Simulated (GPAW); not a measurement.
## one Pd atom in an Os chain: current against bias, fitted and tested on a withheld row

System: one Pd atom in an Os chain, 14 Os and 1 Pd in the cell. Cell as run: a = 9.000, b = 9.000, c = 34.420 Å, angles 90.0, 90.0, 90.0°, 15 atoms. From the study “Segments of Pd in an Os chain: a series of junctions”.

Method: GPAW LCAO, PAW setups; Landauer transmission from Green's functions with principal layers (ASE), zero bias; GPAW LCAO, PAW setups; Landauer transmission from Green's functions with principal layers (ASE), zero bias (GPAW 26.7.0). Settings shared by all rows: foreign atoms 1, DZP basis, RPBE, grid spacing 0.2 Å, smearing width 0.1 eV, energies (-3, 3, 0.075) eV, broadening 0.0001 eV, 10 k-points along the leads, period 11.4 Å, temperature 300 K. The geometry was built from estimated bond lengths and not relaxed, so the numbers describe this model structure. The run had no spin polarisation, so a magnetic state, which chains and small molecules with open shells often have, wasn't tested. Spin-orbit coupling is left out, which matters for the heavy atoms here. The currents use the zero-bias T(E) throughout, which holds only while the bias is small against the distance to the nearest feature.

Current through one cell, from the zero-bias transmission. not self-consistent under bias; the bias window is split evenly.

Computed values, one withheld:

```
bias (V)  current (μA)
     0.1          19.2
     0.2          38.4
     0.5          94.7
       1             ?
     1.5         270.6
       2         352.2
```

**Question.** What current should the row at bias = 1 V hold? Fit a suitable law to the other rows.

**Law.** With a transmission fixed at zero bias and a window split evenly, the current is odd in the bias: the first term is the conductance and the next ones follow the change of the transmission across the window. In symbols, I = c1 V + c3 V³ + c5 V⁵, with current in μA.

**Fit.** Least squares on 5 rows gives c1 = 191.134, c3 = -6.0785 and c5 = 0.58003.

```
bias (V)  computed     fit  computed − fit
     0.1      19.2   19.11            0.09
     0.2      38.4   38.18            0.22
     0.5      94.7   94.83           -0.13
     1.5     270.6  270.59            0.01
       2     352.2  352.20            0.00
```

In this fit the linear term is a conductance of 2.47 G₀ (G₀ = 77.48 μS).

**Prediction.** At bias = 1 V the law predicts 185.64 μA. The computed value is 184.7 μA, 0.94 below the prediction (0.5 % of it). The row lies between fitted rows, so this is an interpolation. The miss is 7.7 times the rms residual of the fit, 0.12.

Measured cost: 3 min on 1 thread of Arm Neoverse V2, shared host (GPAW, transmission, RPBE, LCAO, Os14Pd, 15 atoms, k-mesh 1×1×3, basis dzp, transverse mesh 1×1).

[Logs are printed without paths, hosts, clocks, repeated set-up lines and the standing remarks that a program may print on its own settings, such as how far it seeks lower states.]

[Hosts, paths, dates, database ids (printed as entryN), source tags and the programs' standing remarks are cut or masked in the printed files.]
